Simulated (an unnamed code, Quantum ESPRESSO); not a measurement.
# 1T-PbBrI, 1 layer: simulated STM images, part 4 of 4

What would a tunnelling microscope show on 1T-PbBrI, 1 layer at either bias?

Quantum ESPRESSO 7.5; plane-wave DFT, LDA, GBRV ultrasoft pseudopotentials; geometry and cross-check by the unnamed code with PAW datasets.

So far. Step 4 (Potential by pp.x): The vacuum slopes by 29 meV/Å, alike on both sides: the field of the images of an uncorrected polar slab, so these levels are no clean work functions. Step 5 (Non-self-consistent run on a denser mesh, with …): The message: “c_bands (1): too many bands are not converged”. The eigensolver gave up on the fixed potential; another solver (cg) or fewer empty bands usually gets past it.

**11. Cross-check with the unnamed code**

A second code with its own PAW datasets, on the same atoms.

Level of this step: plane-wave DFT, PBE, unnamed-code PAW (unnamed code).

Contents of input.yaml:

```yaml
crystal:
  lattice:
    - [4.142421, 0.0, 0.0]
    - [-2.0712105, 3.5874418192, 0.0]
    - [0.0, 0.0, 18.4878610294]
  atoms:
    - { symbol: I, position: [0.6666666667, 0.3333333333, 0.3929739857] }
    - { symbol: Pb, position: [0.0, 0.0, 0.5087745132] }
    - { symbol: Br, position: [0.3333333333, 0.6666666667, 0.6094130936] }
kpoints:
  mp_grid: { grid: [18, 18, 1] }
hamiltonian:
  xc: pbe
scf:
  occupations: { method: fermi_dirac, width: 0.05 }
  convergence: { dr2_threshold: 1.0e-08 }
output:
  band_densities:
    - { e_range: [-1.0, 0.0] }
    - { e_range: [0.0, 1.0] }
    - { e_range: [-0.3, 0.0] }
    - { e_range: [0.0, 2.2] }
  write_potential: true
  write_density: true
  volumetric_format: npy
```

Started as:

```bash
> dft run input.yaml --threads 2 --pin off --max-ram 4096MiB --backend cpu --events-out ev --progress --plain --runs-dir out
```

Numbers of over 12 decimals in the logs are rounded to 6 here.

Log:

```text
[...]
Crystal: 3 atoms, lattice volume = 274.742 Å³
Basis set: ecut = 420 eV, 5293 PW (Γ)
Bands: 23, of which v1, the nominal top of the filled ones, is band 19 counted from 1 (18 counted from 0)
Symmetry: 6 space group operations
[...]
k-points: 37 of 324 (time reversal used)
[...]
SCF iter   1: F=—  HF=-22204.672188 eV  |F-HF|=—  |Δ(HF+E_count)|=         —  Δρ=6.15e-4  dr2=3.07e-3  ethr=1.77e-3  ⟨swp⟩=9.3  Hψ=5379  notcnv=0
[...]
SCF iter   8: F=-22204.673603 eV  HF=-22204.673603 eV  |F-HF|=3.27e-9  |Δ(HF+E_count)|=   1.12e-8  Δρ=9.46e-7  dr2=2.88e-9  ethr=2.63e-11  ⟨swp⟩=4.1  Hψ=3501  notcnv=0
SCF 1 converged in 8 iterations: F = -22204.673603 eV  dr2 = 2.88e-9
[...]
NSCF: frozen V_eff on 37 k-points
[...]
SCF converged after 8 iterations
Free energy (F): -22204.673603 eV
[...]
Internal energy: -22204.673603 eV  (E = F + TS)
E sigma→0 (E₀):  -22204.673603 eV
Fermi energy:    -0.407073 eV
[...]
--- Band table (eV; the first three rows and the last of 37) ---
  k-point 0: bands = [... 15 lower, -3.0599, -2.2434, -1.9557, -1.9557, 1.2348, 2.4407, 2.4407, 3.8778]
  k-point 1: bands = [... 15 lower, -3.0803, -2.3100, -1.9801, -1.9607, 1.3521, 2.3030, 2.4530, 3.9465]
  k-point 2: bands = [... 15 lower, -3.1386, -2.6007, -2.0475, -1.9073, 1.5766, 2.0702, 2.4808, 4.0830]
  k-point 36: bands = [... 15 lower, -4.5510, -3.4318, -3.2225, -2.4329, 1.3306, 1.5756, 2.8771, 6.3262]
--- Band densities, each state counted as filled ---
  window                                       electrons  max residual (eV)  cut levels
  e_range: [-1, 0]                              0.000000                  -           0
  e_range: [0, 1]                               0.000000                  -           0
  e_range: [-0.3, 0]                            0.000000                  -           0
  e_range: [0, 2.2]                             2.345679             1.9e-6           0
```

Elapsed: 19 s, on 2 threads of Arm Neoverse V2, shared host; peak memory 0.59 GiB.

Numbers from this step:

| Property | Result |
| --- | --- |
| free energy | -22204.6736 eV |
| Fermi energy | -0.4071 eV |
| gap by band count | 2.910 eV |
| corrugation, 0 to 2.2 eV, current set at 2.5 Å | 0.8037 Å |
| corrugation, 0 to 2.2 eV, current set at 3.5 Å | 0.4046 Å |
| decay constant κ of the states from 0 to 2.2 eV (the density falls as exp(−2κz)) | 1.014 Å⁻¹ |
| apparent barrier height (κ/0.512)², 0 to 2.2 eV | 3.914 eV |

Tip height over the top atom over a1 and a2. Window 0 to 2.2 eV about the Fermi level; constant current, set by the mean density at 2.5 Å.

Ten even steps from '0' (2.03 Å) to '9' (2.83 Å), each cell a mean:
```
122234455666777777666554332221
223345566777788877766554432222
233456677888888888776654432222
344566788899999888776654332222
445677889999999988776554332223
456778899999999988776544322234
566788999999999987765543222334
567789999999999887665433222344
667889999999998876654322222345
677889999999888766543221223345
677888999998877655432111123445
677888888887766543321101123445
667778887777655432110000123445
566777777666544321100000123345
556666666554432210000001123344
455555555443322110000001123344
444444444332221111001111222334
333333333222222211111222222333
233332222222222222222222222222
222222222333334444443333322222
112222233444455555554443332222
112223344555566666655544332221
```
Columns: a1 from 0 to 0.967; rows upwards: a2 from 0 to 0.967.

Tip height over the top atom over a1 and a2. Window 0 to 2.2 eV about the Fermi level; constant current, set by the mean density at 3.5 Å.

Values in Å, 12 rows by 16 columns, each cell a mean:
```
3.38 3.41 3.44 3.48 3.52 3.55 3.57 3.58 3.58 3.56 3.54 3.50 3.46 3.42 3.39 3.38
3.41 3.45 3.50 3.55 3.59 3.62 3.64 3.64 3.63 3.60 3.56 3.52 3.47 3.42 3.39 3.39
3.46 3.51 3.57 3.61 3.65 3.67 3.68 3.67 3.65 3.61 3.56 3.51 3.45 3.41 3.40 3.42
3.50 3.56 3.61 3.65 3.68 3.69 3.69 3.67 3.64 3.59 3.53 3.48 3.43 3.40 3.41 3.44
3.53 3.59 3.64 3.67 3.69 3.69 3.68 3.65 3.60 3.54 3.48 3.42 3.39 3.38 3.41 3.47
3.54 3.60 3.64 3.66 3.67 3.66 3.63 3.59 3.54 3.48 3.42 3.37 3.35 3.37 3.42 3.48
3.54 3.58 3.61 3.62 3.62 3.60 3.56 3.52 3.46 3.40 3.35 3.32 3.33 3.37 3.42 3.48
3.51 3.54 3.56 3.56 3.55 3.52 3.49 3.44 3.38 3.33 3.31 3.30 3.32 3.37 3.42 3.47
3.47 3.49 3.50 3.49 3.47 3.44 3.41 3.37 3.34 3.31 3.31 3.32 3.34 3.37 3.41 3.45
3.43 3.44 3.44 3.43 3.42 3.40 3.38 3.37 3.36 3.35 3.35 3.36 3.37 3.39 3.40 3.42
3.39 3.39 3.39 3.40 3.40 3.41 3.42 3.42 3.43 3.43 3.42 3.42 3.41 3.40 3.40 3.39
3.37 3.38 3.40 3.42 3.44 3.47 3.49 3.50 3.50 3.50 3.49 3.47 3.44 3.42 3.39 3.38
```
Columns: a1 from 0 to 0.967; rows upwards: a2 from 0 to 0.967.

**12. SCF with pw.x, with ecutwfc = 32, ecutrho = 160, mixing_mode = plain and mixing_beta = 0.1 and more**

How much does a setting matter? One run is repeated with a change.

Level of this step: plane-wave DFT, LDA, GBRV ultrasoft pseudopotentials (Quantum ESPRESSO 7.5).

Contents of scf.w0.in:

```
&control
  prefix = 'scf.w0'
  outdir = './out'
  pseudo_dir = './pseudo'
  calculation = 'scf'
  tprnfor = .true.
/
&system
  ibrav = 0
  nat = 3
  ntyp = 3
  ecutwfc = 32
  ecutrho = 160
  occupations = 'smearing'
  smearing = 'gaussian'
  degauss = 0.01
/
&electrons
  conv_thr = 1e-07
  mixing_beta = 0.1
  electron_maxstep = 60
  mixing_mode = 'plain'
/
ATOMIC_SPECIES
  I   126.9045  i_lda_v1.uspp.F.UPF
  Pb  207.2000  pb_lda_v1.uspp.F.UPF
  Br  79.9040  br_lda_v1.4.uspp.F.UPF
CELL_PARAMETERS angstrom
  4.14242100001724 0.00000000000000 0.00000000000000
  -2.07121050000862 3.58744181918507 0.00000000000000
  0.00000000000000 0.00000000000000 18.48786102940000
ATOMIC_POSITIONS crystal
  I   0.666666666667 0.333333333333 0.392973985685
  Pb  -0.000000000000 0.000000000000 0.508774513157
  Br  0.333333333333 0.666666666667 0.609413093558
K_POINTS automatic
  6 6 1 0 0 0
```

Started as:

```bash
> OMP_NUM_THREADS=1 mpirun -n 2 pw.x -nk 2 -in scf.w0.in > scf.w0.out
```

Log:

```text
[banner, memory and clock lines left out]
Program PWSCF v.7.5 starts
[citation notice left out]

[...]
Message from routine setup:
[...]
bravais-lattice index     =            0
     lattice parameter (alat)  =       7.8280  a.u.
     unit-cell volume          =    1854.0540 (a.u.)^3
     number of atoms/cell      =            3
     number of atomic types    =            3
     number of electrons       =        28.00
     number of Kohn-Sham states=           18
     kinetic-energy cutoff     =      32.0000  Ry
     charge density cutoff     =     160.0000  Ry
     scf convergence threshold =      1.0E-07
     mixing beta               =       0.1000
     number of iterations used =            8  plain     mixing
     Exchange-correlation=  SLA  PZ   NOGX NOGC
                           (   1   1   0   0   0   0   0)

[...]
PseudoPot. # 1 for I  read from file:
     ./pseudo/i_lda_v1.uspp.F.UPF
     Pseudo is Ultrasoft + core correction, Zval =  7.0
     Generated by new atomic code, or converted to UPF format
     Using radial grid of  893 points,  6 beta functions with:
                l(1) =   0
                l(2) =   0
                l(3) =   1
                l(4) =   1
                l(5) =   2
                l(6) =   2
     Q(r) pseudized with  8 coefficients,  rinner =    1.500   1.500   1.500
                                                       1.500   1.500

     PseudoPot. # 2 for Pb read from file:
     ./pseudo/pb_lda_v1.uspp.F.UPF
     Pseudo is Ultrasoft + core correction, Zval = 14.0
     Generated by new atomic code, or converted to UPF format
     Using radial grid of  899 points,  6 beta functions with:
                l(1) =   0
                l(2) =   0
                l(3) =   1
                l(4) =   1
                l(5) =   2
                l(6) =   2
     Q(r) pseudized with  6 coefficients,  rinner =    1.000   1.000   1.000
                                                       1.000   1.000

     PseudoPot. # 3 for Br read from file:
     ./pseudo/br_lda_v1.4.uspp.F.UPF
     Pseudo is Ultrasoft + core correction, Zval =  7.0
     Generated by new atomic code, or converted to UPF format
     Using radial grid of  879 points,  6 beta functions with:
                l(1) =   0
                l(2) =   0
                l(3) =   1
                l(4) =   1
                l(5) =   2
                l(6) =   2
     Q(r) pseudized with  8 coefficients,  rinner =    1.100   1.100   1.100
                                                       1.100   1.100

     atomic species   valence    mass     pseudopotential
     I                 7.00   126.90450     I ( 1.00)
     Pb               14.00   207.20000     Pb( 1.00)
     Br                7.00    79.90400     Br( 1.00)

      6 Sym. Ops. (no inversion) found

[...]
number of k points=     7  Gaussian smearing, width (Ry)=  0.0100
[...]
Dense  grid:    63369 G-vectors     FFT dimensions: (  32,  32, 144)

     Smooth grid:    45371 G-vectors     FFT dimensions: (  30,  30, 125)

     Initial potential from superposition of free atoms

     starting charge      27.9981, renormalised to      28.0000

     negative rho (up, down):  1.960E-02 0.000E+00
     Starting wfcs are   17 randomized atomic wfcs +    1 random wfcs

     Self-consistent Calculation

     iteration #  1     ecut=    32.00 Ry     beta= 0.10
     Davidson diagonalization with overlap
     ethr =  1.00E-02,  avg # of iterations =  5.1

     Threshold (ethr) on eigenvalues was too large:
     Diagonalizing with lowered threshold

     Davidson diagonalization with overlap
     ethr =  2.93E-04,  avg # of iterations =  4.1

     negative rho (up, down):  1.945E-02 0.000E+00

     total energy              =    -275.42894540 Ry
     estimated scf accuracy    <       0.07926838 Ry

     iteration #  2     ecut=    32.00 Ry     beta= 0.10
[...]
negative rho (up, down):  1.912E-02 0.000E+00

[...]
total energy              =    -275.41590987 Ry
     estimated scf accuracy    <       0.03911569 Ry

     iteration #  3     ecut=    32.00 Ry     beta= 0.10
[...]
negative rho (up, down):  1.900E-02 0.000E+00

[...]
total energy              =    -275.41934279 Ry
     estimated scf accuracy    <       0.00623099 Ry

     iteration #  4     ecut=    32.00 Ry     beta= 0.10
[...]
negative rho (up, down):  1.891E-02 0.000E+00

[...]
total energy              =    -275.41965516 Ry
     estimated scf accuracy    <       0.00130322 Ry

     iteration #  5     ecut=    32.00 Ry     beta= 0.10
[...]
negative rho (up, down):  1.882E-02 0.000E+00

[...]
total energy              =    -275.41961164 Ry
     estimated scf accuracy    <       0.00050665 Ry

     iteration #  6     ecut=    32.00 Ry     beta= 0.10
[...]
negative rho (up, down):  1.882E-02 0.000E+00

[...]
total energy              =    -275.41965402 Ry
     estimated scf accuracy    <       0.00014324 Ry

[...]
iteration #  9     ecut=    32.00 Ry     beta= 0.10
[...]
negative rho (up, down):  1.896E-02 0.000E+00

[...]
total energy              =    -275.41969873 Ry
     estimated scf accuracy    <       0.00000240 Ry

     iteration # 10     ecut=    32.00 Ry     beta= 0.10
[...]
negative rho (up, down):  1.896E-02 0.000E+00

[...]
total energy              =    -275.41969935 Ry
     estimated scf accuracy    <       0.00000042 Ry

     iteration # 11     ecut=    32.00 Ry     beta= 0.10
[...]
negative rho (up, down):  1.897E-02 0.000E+00

[...]
total energy              =    -275.41969936 Ry
     estimated scf accuracy    <       0.00000021 Ry

     iteration # 12     ecut=    32.00 Ry     beta= 0.10
[...]
negative rho (up, down):  1.895E-02 0.000E+00

[...]
End of self-consistent calculation

          k = 0.0000 0.0000 0.0000 (  5625 PWs)   bands (ev):

   -18.3406 -18.3406 -18.2894 -18.2745 -18.2745 -16.4524 -14.3598  -9.7703
    -4.3579  -3.5583  -3.5583  -2.8055  -2.4607  -2.4607   0.5102   1.7997
     1.7997   3.2611

          k = 0.0000 0.1925 0.0000 (  5636 PWs)   bands (ev):

   -18.3555 -18.3269 -18.2923 -18.2805 -18.2764 -16.3520 -14.2133  -9.7462
    -4.3597  -4.2717  -3.7316  -3.5109  -2.6508  -2.4409   0.8450   1.4906
     1.8687   3.6267

[...]
the Fermi energy is    -1.3135 ev

!    total energy              =    -275.41969946 Ry
     estimated scf accuracy    <       0.00000002 Ry
     smearing contrib. (-TS)   =      -0.00000000 Ry
     internal energy E=F+TS    =    -275.41969946 Ry

     The total energy is F=E-TS. E is the sum of the following terms:
     one-electron contribution =    -600.02700100 Ry
     hartree contribution      =     308.16318103 Ry
     xc contribution           =    -136.33020339 Ry
     ewald contribution        =     152.77432389 Ry

     convergence has been achieved in  12 iterations

     negative rho (up, down):  1.895E-02 0.000E+00

     Forces acting on atoms (cartesian axes, Ry/au):

     atom    1 type  1   force =     0.00000000    0.00000000    0.01760770
     atom    2 type  2   force =     0.00000000    0.00000000    0.00009304
     atom    3 type  3   force =     0.00000000   -0.00000000   -0.01770074

     Total force =     0.024967     Total SCF correction =     0.000163

[...]
```

The changed values were drawn from a wide range, not chosen for quality; the comparison shows what they did here together.

Beside the run it was changed from:

```tsv
quantity	this run	unchanged run	difference
free energy (eV)	-3747.276	-3747.279	0.0027
SCF iterations	12	12
```

The free energy moves by +0.9 meV an atom.

**13. Results**

```json
{
 "corrugation, 0 to 2.2 eV, current set at 2.5 Å": "0.76 Å",
 "corrugation, 0 to 2.2 eV, current set at 3.5 Å": "0.50 Å"
}
```

What this shows: The largest range of heights, 0.76 Å, belongs to the window 0 to 2.2 eV. The window from -1 to 0 eV holds almost no states: it lies in the gap. The window from 0 to 1 eV holds almost no states: it lies in the gap. Corrugations from the two codes differ by at most 0.09 Å. The unnamed code ran under PBE. The images are Tersoff-Hamann maps for an s-wave tip at heights below those of a real microscope, with no tip-induced band bending. Spin-orbit coupling is left out; depending on the atoms that carry the levels of interest, it can split and shift them by tenths of an eV to an eV or more.

[Logs are printed without paths, hosts, clocks, repeated set-up lines and the standing remarks that a program may print on its own settings, such as how far it seeks lower states.]

[Hosts, paths, dates, database ids (printed as entryN), source tags and the programs' standing remarks are cut or masked in the printed files.]

[Maps of the electrostatic potential energy from the unnamed code leave out the sawtooth potential of an applied field or a dipole correction, so their vacuum need not be flat; planar profiles and work functions include it.]
